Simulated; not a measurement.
Entries from a set of simulations; values are calculated unless marked as measured.

```yaml
crystal:
  lattice:
    - [3.756, 0.0, 0.0]
    - [-1.878, 3.252791417, 0.0]
    - [0.0, 0.0, 6.121]
  atoms:
    - { symbol: Gd, position: [0.666666667, 0.333333333, 0.5], spin: 7.0 }
    - { symbol: Pr, position: [0.0, 0.0, 0.0], spin: 2.0 }
magnetization:
  spin_polarized: true
kpoints:
  mp_grid: { grid: [8, 8, 5] }
scf:
  occupations: { method: fermi_dirac, width: 0.05 }
hamiltonian:
  xc: pbe
  pseudopotentials: { kind: paw }
relax:
  f_tol: 0.015
  max_steps: 70
  cell: {}
output:
  forces: true
  stress: true
# title: PrGd, from a guessed structure to a relaxed one
# method: DFT, PBE, plane-wave PAW, default files, scalar-relativistic, ferromagnetic start, cell and ions relaxed at zero pressure
# program: unnamed code
# settings: cutoff 420 eV, 8×8×5 k-mesh, Fermi-Dirac occupations, smearing width 0.05 eV, collinear spin, starting moments 7 2 μB
# cost: 1 run, 25 s in all on 4 threads of Intel Xeon Platinum 8488C (Sapphire Rapids), shared host (the runs of this entry)
# notes: In doubt: a part-filled 4f shell, where there is one, can sit in one of many states, so energies may not be the lowest and differences between runs may mislead; derivatives with an open 4f shell can jump between states, which bears on forces and vibrations. The run is spin-polarised, with a total moment of 4.78 μB a cell (absolute 9.90). The program’s warnings: given moment on shells and seeded moment not kept. The f shell may be open and has no Hubbard U, so its place in energy and the volume are uncertain. Spin-orbit coupling is left out, which can matter for elements this heavy.
# space group, relaxed: P-6m2
# conventional cell: a = 3.603, b = 3.603, c = 5.893 Å; α = 90.0°, β = 90.0°, γ = 120.0°
# volume per atom: 33.12 Å³ (guess 37.39)
# total moment: 4.78 μB in the cell of 2 atoms
```

[Logs are printed without paths, hosts, clocks, repeated set-up lines and the standing remarks that a program may print on its own settings, such as how far it seeks lower states.]

[Hosts, paths, dates, database ids (printed as entryN), source tags and the programs' standing remarks are cut or masked in the printed files.]
